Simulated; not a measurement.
# Stack of 1T-MgBr2 under 1T-PtTe2, upper layer turned by 180° in a perpendicular field

Wanted: the out-of-plane response of the stack of 1T-MgBr2 under 1T-PtTe2, upper layer turned by 180°. A positive field points along +c.

Method: plane-wave DFT, PBE-D3(BJ), built-in PAW.

This is a report of a sequence of runs, with most program output left out.

**1. Set-up**

The cell holds 6 atoms: 2 Br, 1 Mg, 2 Te and 1 Pt. Cell: a = 3.950 Å, b = 3.950 Å, c = 47.375 Å, α = 90.0°, β = 90.0°, γ = 120.0°. Regions: layer 1: 1T-MgBr2, 3 atoms (2 Br and 1 Mg); layer 2: 1T-PtTe2, 3 atoms (2 Te and 1 Pt). Vacuum lies along c.

**2. Relaxing the slab**

The starting cell is a guess, so the in-plane lattice and the atoms are relaxed first, with the slab cut off from its images along the normal.

Input file input.yaml:

```yaml
crystal:
  lattice:
    - [3.95, 0.0, 0.0]
    - [-1.975, 3.4208003449, 0.0]
    - [0.0, 0.0, 47.3745391393]
  atoms:
    - { symbol: Br, position: [0.6666666667, 0.3333333333, 0.4137243413] }
    - { symbol: Mg, position: [0.0, 0.0, 0.439858763] }
    - { symbol: Br, position: [0.3333333333, 0.6666666667, 0.4659931846] }
    - { symbol: Te, position: [0.6666666667, 0.3333333333, 0.5345954351] }
    - { symbol: Pt, position: [0.3333333333, 0.6666666667, 0.5604355469] }
    - { symbol: Te, position: [0.0, 0.0, 0.5862756587] }
  periodic: [true, true, false]
kpoints:
  mp_grid: { grid: [12, 12, 1] }
hamiltonian:
  xc: pbe
  dispersion: d3bj
scf:
  occupations: { method: fermi_dirac, width: 0.05 }
  convergence: { dr2_threshold: 1.0e-09 }
relax:
  f_tol: 0.004
  max_steps: 90
  cell: {}
output:
  write_potential: true
  write_density: true
  volumetric_format: npy
```

Run with:

```sh
$ dft run input.yaml --threads 4 --pin off --max-ram 8192MiB --backend cpu --events-out ev --progress --plain --runs-dir out
```

Run time: 3.8 min. Hardware: 4 threads of Intel Xeon at 2.50GHz (Skylake/Cascade Lake), shared host; peak memory 1.3 GiB.

The steps of the relaxation:

```csv
step,energy less that of the first step (eV),largest force component (eV/Å),volume (Å³)
1,0.0000,2.5791,640.13
2,-0.6855,0.6392,647.55
3,-0.7739,0.2055,642.56
4,-0.7921,0.0776,636.37
5,-0.7941,0.0131,633.13
6,-0.7941,0.0100,632.48
7,-0.7941,0.0001,632.67
8*,-0.7938,0.0001,632.67
```

Relaxation steps marked * repeat the geometry before them on a plane-wave basis chosen anew for their cell, so energy and pressure can jump there.

The run keeps the 6 symmetry operations that it works with, so distortions that break them were not tested.

```csv
cell as run,before,after,change
a (Å),3.950,3.927,-0.6 %
b (Å),3.950,3.927,-0.6 %
```

The atoms that moved most (Å, along periodic axes as changes of fractional coordinates times the final cell, across vacuum about the mean position):

```csv
atom,dx,dy,dz,length
Br1,0.000,0.000,-0.469,0.469
Te6,0.000,0.000,0.438,0.438
Mg2,0.000,0.000,-0.229,0.229
Pt5,0.000,0.000,0.228,0.228
Te4,0.000,0.000,0.025,0.025
Br3,0.000,0.000,0.006,0.006
```

Final coordinates:

```xyz
6
Lattice="3.9269 0.0000 0.0000 -1.9635 3.4008 0.0000 0.0000 0.0000 47.3745" Properties=species:S:1:pos:R:3
Br    1.9635    1.1336   19.1312
Mg    0.0000    0.0000   20.6094
Br    0.0000    2.2672   22.0824
Te    1.9635    1.1336   25.3514
Pt    0.0000    2.2672   26.7787
Te    0.0000    0.0000   28.2124
```

This step gave:

```
energy at zero smearing : -33980.5008 eV
```

The lattice constant a goes from 3.950 to 3.927 Å.

**3. Single point, field 0, start network**

A sawtooth potential applies the field, turning back in the middle of the vacuum. With the dipole correction the typed value is the field outside the slab. The induced dipole is small, so the SCF threshold is tight.

The cell differs from the one that the last finished run ended in (c 47.375 → 27.081 Å).

Input file input.yaml:

```yaml
crystal:
  lattice:
    - [3.9269121551, 0.0, 0.0]
    - [-1.9634560775, 3.4008056847, 0.0]
    - [0.0, 0.0, 27.0811749449]
  atoms:
    - { symbol: Br, position: [0.6666666667, 0.3333333333, 0.3323341775] }
    - { symbol: Mg, position: [0.0, 0.0, 0.38691814] }
    - { symbol: Br, position: [0.3333333333, 0.6666666667, 0.4413085248] }
    - { symbol: Te, position: [0.6666666667, 0.3333333333, 0.5620213004] }
    - { symbol: Pt, position: [0.3333333333, 0.6666666667, 0.6147260328] }
    - { symbol: Te, position: [0.0, 0.0, 0.6676658225] }
kpoints:
  mp_grid: { grid: [12, 12, 1] }
  band_path:
    path: [[0, 0, 0], [0.5, 0, 0], [0.33333333, 0.33333333, 0], [0, 0, 0]]
    npoints: 16
hamiltonian:
  xc: pbe
  dispersion: d3bj
scf:
  occupations: { method: fermi_dirac, width: 0.02585 }
  convergence: { dr2_threshold: 1.0e-10 }
efield:
  axis: 3
  dipole_correction: true
  ramp_position: 0.97
  ramp_width: 0.06
  amplitude: 0
output:
  dos: { projected: true, e_range: [-6, 5] }
  write_potential: true
  write_density: true
  volumetric_format: npy
  elf: true
```

Run time: 33 s. Hardware: 4 threads; peak memory 1 GiB.

This step gave:

* dipole along the normal: -0.01085 e·Å
* gap along the path: 0.5127 eV
* smallest direct gap along the path: 1.156 eV
* step between the vacuum levels: 0.1470 eV
* ionisation energy, upper face: 4.564 eV
* electron affinity, upper face: 4.051 eV
* ionisation energy, lower face: 4.417 eV
* gap, the smaller of path and mesh: 0.5127 eV

Running mean over a fixed 2.7 Å (it still follows the layers) of the planar mean; the ramp of the sawtooth is left out. Table of electron's electrostatic potential energy less the Fermi level by z:

```csv
z (Å),electron's electrostatic potential energy less the Fermi level (eV)
3.5,4.17
4.0,4.17
4.5,4.17
5.0,4.17
5.5,4.17
6.0,4.15
6.5,4.05
7.0,3.54
7.5,1.72
8.0,-0.812
8.5,-2.66
9.0,-4.42
9.5,-6.29
10.0,-6.63
10.5,-6.46
11.0,-6.68
11.5,-6.21
12.0,-4.30
12.5,-2.70
13.0,-1.23
13.5,0.175
14.0,1.02
14.5,0.101
15.0,-2.17
15.5,-4.80
16.0,-6.42
16.5,-7.05
17.0,-6.86
17.5,-5.92
18.0,-3.73
18.5,-1.08
19.0,0.931
19.5,1.93
20.0,2.97
20.5,3.93
21.0,4.22
21.5,4.29
22.0,4.31
22.5,4.32
23.0,4.32
23.5,4.32
```

The density of states has structure finer than the step of the table below, so its rows give means over 0.25 eV, whole bins alone (the curve runs from -6 to 2.24 eV). Peaks (eV: height): -5.340: 14.0, -4.480: 16.1, -4.240: 16.9, -3.740: 15.6, -3.680: 14.0, -3.520: 18.9, -3.270: 25.8.

Density of states against energy, zero at the Fermi level of the run, which the smearing sets inside the gap; means over each step:

energy (eV), density of states (states/eV a cell) and a bar:
```
    -5.75        4.8 ###############
    -5.50        8.2 #########################
    -5.25        7.7 #######################
    -5.00        6.2 ###################
    -4.75        5.0 ###############
    -4.50        7.4 ######################
    -4.25        9.8 ##############################
    -4.00        7.8 ########################
    -3.75        9.9 ##############################
    -3.50        9.9 ##############################
    -3.25        6.5 ####################
    -3.00        2.9 #########
    -2.75        1.4 ####
    -2.50        1.0 ###
    -2.25        3.6 ###########
    -2.00        3.3 ##########
    -1.75        2.7 ########
    -1.50        2.2 #######
    -1.25        2.0 ######
    -1.00        2.7 ########
    -0.75        1.7 #####
    -0.50        1.0 ###
    -0.25        0.3 #
     0.00        0.0 
     0.25        0.3 #
     0.50        2.7 ########
     0.75        2.7 ########
     1.00        2.1 ######
     1.25        4.2 #############
     1.50        2.8 ########
     1.75        1.1 ###
     2.00        0.6 ##
```

Projected DOS per atom over height of the atomic layer and energy from the Fermi level. Layers: Br Mg Br Te Pt Te from below.

Ten even steps from '_' (0.0 states/eV) to '@' (4.0 states/eV), each cell a mean:
```
____________
______..__..
______--::--
______......
______::..::
____________
____________
______..__..
______::__::
______......
______::..::
______--::--
______......
______......
______..@@..
@@__%%__--__
++__++__##__
++__++..**::
--__==..--..
::__..::++..
::__----@@--
--__==..::__
```
Columns: height of the atomic layer (Å) from 9 to 18.1 (not evenly spaced); rows upwards: energy from the Fermi level (eV) from -5.96 to 2.23.

Electronic bands along the path, in eV, zero at the Fermi level of the run, which the smearing sets inside the gap:

```csv
point,band 34,band 35,band 36,band 37,band 38,band 39,band 40,band 41
Γ,-2.40,-1.09,-0.25,-0.25,1.60,2.09,2.09,2.68
halfway,-3.18,-1.61,-1.00,-0.97,0.50,1.66,2.65,3.53
M,-3.32,-3.04,-2.32,-2.20,1.27,1.71,2.16,2.76
halfway,-3.39,-3.22,-2.07,-1.99,0.73,1.14,2.74,3.53
K,-3.53,-2.99,-2.06,-2.05,0.60,0.62,3.10,3.89
halfway,-3.27,-1.74,-1.69,-0.79,0.59,1.06,2.97,4.09
Γ,-2.40,-1.09,-0.25,-0.25,1.60,2.09,2.09,2.68
```

Electrostatic potential energy in the ca plane at fractional y = 0.000, with atoms of Mg and Te within 0.2 Å of it. With pseudopotentials it is smooth inside the atoms' cores, unlike the true potential.

Ten even steps from '0' (-19 eV) to '9' (6 eV), each cell a mean:
```
99986300016899999999999983299915899999999999
99987521147899999999999986124127999999999999
99988766678889999988888887643478999999999999
99888888888788999987677777888899999999999999
98877888887778999976556667889999999999999999
99877888887778999986566667888999999999999999
99888877778889999987778878776789999999999999
99988653467899999998888887410158999999999999
99987400036899999999999985169616999999999999
99986200005899999999999983499924899999999999
```
Columns run along c (16.0 Å, from fractional 0.29 to 0.88 of the cell; values clipped at the 3rd and 97th percentile), rows up along a (3.9 Å). Atoms in or near the plane, at fractional coordinates: Mg at (0.39, 0.00), Te at (0.67, 0.00).

Valence density in the ca plane at fractional y = 0.000, with atoms of Mg and Te within 0.2 Å of it. It is the smooth field of the valence electrons, not physical close to the nuclei.

Ten steps, logarithmic in the rise over the least value, from '0' (0 e/Å³) to '9' (23 e/Å³), each cell a mean:
```
00000000000168840000000000000001368852100000
00000000000013210000000000000011235432100000
00000000011100001100000000111111122211000000
00000000111100011111000001122221111100000000
00000001111110011211000011222222110000000000
00000000111100011111000011222222111000000000
00000000111100001110000001111111111110000000
00000000000001100000000000001111223321000000
00000000000036620000000000000011257642100000
00000000000179950000000000000001379863100000
```
Columns run along c (16.0 Å, from fractional 0.21 to 0.80 of the cell), rows up along a (3.9 Å). Atoms in or near the plane, at fractional coordinates: Mg at (0.39, 0.00), Te at (0.67, 0.00).

ELF in the ca plane at fractional y = 0.000, with atoms of Mg and Te within 0.2 Å of it. It is the smooth field of the valence electrons, not physical close to the nuclei.

Ten even steps from '0' (0.00) to '9' (0.83), each cell a mean:
```
00000000000044430000000000000024420047998521
00000001222112201321000011111124543468986310
00000124567510036764200245554333566678753100
00001257888741258987400367666433345443210000
00001368999841258998510477677433332100000000
00001368899741258998410477676433333221000000
00000246788731147876300256665433466666531000
00000012345200014543100123332224655678975210
00000000011024410110000000000124531258997420
00000000000143330000000000000024410037998521
```
Columns run along c (16.0 Å, from fractional 0.21 to 0.80 of the cell), rows up along a (3.9 Å). Atoms in or near the plane, at fractional coordinates: Mg at (0.39, 0.00), Te at (0.67, 0.00).

The gap is 0.51 eV, with the valence edge 4.56 eV and the conduction edge 4.05 eV under the upper vacuum level. Spin-orbit coupling, left out in this run, matters for the bands of elements this heavy.

**4. Single point, field 0.1 V/Å**

input.yaml, as its differences from that of step 3:

```diff
@@ -26,7 +26,6 @@
   dipole_correction: true
-  ramp_position: 0.97
-  ramp_width: 0.06
-  amplitude: 0
+  ramp_position: 0.966
+  ramp_width: 0.0746
+  amplitude: 0.1
 output:
-  dos: { projected: true, e_range: [-6, 5] }
   write_potential: true
@@ -34,2 +33 @@
   volumetric_format: npy
-  elf: true
```

The job ended after 34 s (4 threads; peak memory 0.93 GiB).

The dipole is 0.0619 e·Å, 0.0728 e·Å from its value without field, and the gap 0.513 eV.

**5. Atoms held, field -0.1 V/Å**

input.yaml, as its differences from that of step 4:

```diff
@@ -28,3 +28,3 @@
   ramp_width: 0.0746
-  amplitude: 0.1
+  amplitude: -0.1
 output:
```

Run time: 34 s. Hardware: 4 threads; peak memory 0.93 GiB; 2.1 min of CPU time.

The dipole is -0.0837 e·Å, -0.0728 e·Å from its value without field, and the gap 0.513 eV.

**6. Response, atoms held**

This step: plane-wave DFT, PBE-D3(BJ), built-in PAW; response to a field along the normal, atoms held.

The dipoles give the slope, and the difference of two potentials shows where the field is screened.

Numbers from this step:

| Quantity | Value |
| --- | --- |
| equivalent conductor thickness p/(ε₀AE) | 9.865 Å |
| distance between the outer atoms | 9.081 Å |

Dipole of the cell against applied field:

```csv
applied field (V/Å),dipole of the cell (e·Å)
-0.1000,-0.0837
0.0000,-0.0108
0.1000,0.0619
```

Local field over the applied field, running mean. From the potentials at -0.1 and 0.1 V/Å; running mean over 2.8 Å. The local field over applied field by z:

| z (Å) | local field over applied field |
| --- | --- |
| 4.5 | 0.999 |
| 5.0 | 0.997 |
| 5.5 | 0.990 |
| 6.0 | 0.970 |
| 6.5 | 0.920 |
| 7.0 | 0.818 |
| 7.5 | 0.678 |
| 8.0 | 0.525 |
| 8.5 | 0.385 |
| 9.0 | 0.291 |
| 9.5 | 0.243 |
| 10.0 | 0.222 |
| 10.5 | 0.213 |
| 11.0 | 0.220 |
| 11.5 | 0.235 |
| 12.0 | 0.258 |
| 12.5 | 0.294 |
| 13.0 | 0.327 |
| 13.5 | 0.335 |
| 14.0 | 0.309 |
| 14.5 | 0.242 |
| 15.0 | 0.151 |
| 15.5 | 0.0710 |
| 16.0 | 0.0239 |
| 16.5 | 0.00367 |
| 17.0 | 0.00898 |
| 17.5 | 0.0368 |
| 18.0 | 0.0994 |
| 18.5 | 0.209 |
| 19.0 | 0.356 |
| 19.5 | 0.517 |
| 20.0 | 0.673 |
| 20.5 | 0.811 |
| 21.0 | 0.907 |
| 21.5 | 0.959 |
| 22.0 | 0.983 |
| 22.5 | 0.993 |

Electrons, planar mean, per unit field. Induced electron density against z:

| z (Å) | induced electron density (e/Å³ per V/Å) |
| --- | --- |
| 4.5 | 2.5e-6 |
| 5.0 | 8.9e-6 |
| 5.5 | 3.0e-5 |
| 6.0 | 1.0e-4 |
| 6.5 | 3.2e-4 |
| 7.0 | 9.1e-4 |
| 7.5 | 0.00220 |
| 8.0 | 0.00352 |
| 8.5 | 0.00205 |
| 9.0 | 6.8e-4 |
| 9.5 | -6.6e-4 |
| 10.0 | -0.00202 |
| 10.5 | 1.2e-4 |
| 11.0 | 0.00206 |
| 11.5 | 5.4e-4 |
| 12.0 | -6.5e-4 |
| 12.5 | -0.00185 |
| 13.0 | -0.00204 |
| 13.5 | 3.1e-4 |
| 14.0 | 0.00219 |
| 14.5 | 0.00175 |
| 15.0 | 0.00114 |
| 15.5 | 3.5e-4 |
| 16.0 | -5.9e-5 |
| 16.5 | 9.9e-5 |
| 17.0 | 9.9e-5 |
| 17.5 | -1.9e-4 |
| 18.0 | -7.1e-4 |
| 18.5 | -0.00110 |
| 19.0 | -0.00254 |
| 19.5 | -0.00305 |
| 20.0 | -0.00194 |
| 20.5 | -9.5e-4 |
| 21.0 | -4.2e-4 |
| 21.5 | -1.8e-4 |
| 22.0 | -7.0e-5 |
| 22.5 | -2.7e-5 |

The smaller of the gaps on the path and on the k-mesh, counted as 0 under 0.03 eV. The gap stays at 0.513 eV for applied field from -0.1 to 0.1 V/Å.

By hand: between -0.1 and 0.1 V/Å the dipole changes by 0.1456 e·Å, a slope of 0.7281 e·Å²/V. A perfect conductor of thickness t has p = ε₀AEt, so t = 180.95 × 0.7281 / 13.355 = 9.87 Å (e/ε₀ = 180.95 V·Å, A in Å²).

The induced dipole is that of a conductor 9.87 Å thick.

**7. Outcome**

```yaml
gap_without_field: 0.513 eV
ionisation_energy_upper_face: 4.56 eV
electron_affinity_upper_face: 4.05 eV
step_between_the_vacuum_levels: 0.147 eV
equivalent_conductor_thickness_atoms_held: 9.87 Å
```

In words: The induced dipole equals that of a perfect conductor 9.87 Å thick, while the outer atoms lie 9.08 Å apart; an out-of-plane ε follows only once a thickness t is chosen, by 1 − 1/ε = 9.87 Å / t. The two faces differ: the vacuum level above lies 0.15 eV higher than the one below. The gap stays within 0.01 eV of 0.51 eV over the fields run, up to 0.1 V/Å in size. Semilocal functionals give gaps that are too small, and excitons are not included. Spin-orbit coupling is left out, which matters for the bands of elements this heavy.

[Logs are printed without paths, hosts, clocks, repeated set-up lines and the standing remarks that a program may print on its own settings, such as how far it seeks lower states.]

[Hosts, paths, dates, database ids (printed as entryN), source tags and the programs' standing remarks are cut or masked in the printed files.]

[Maps of the electrostatic potential energy from the program leave out the sawtooth potential of an applied field or a dipole correction, so their vacuum need not be flat; planar profiles and work functions include it.]
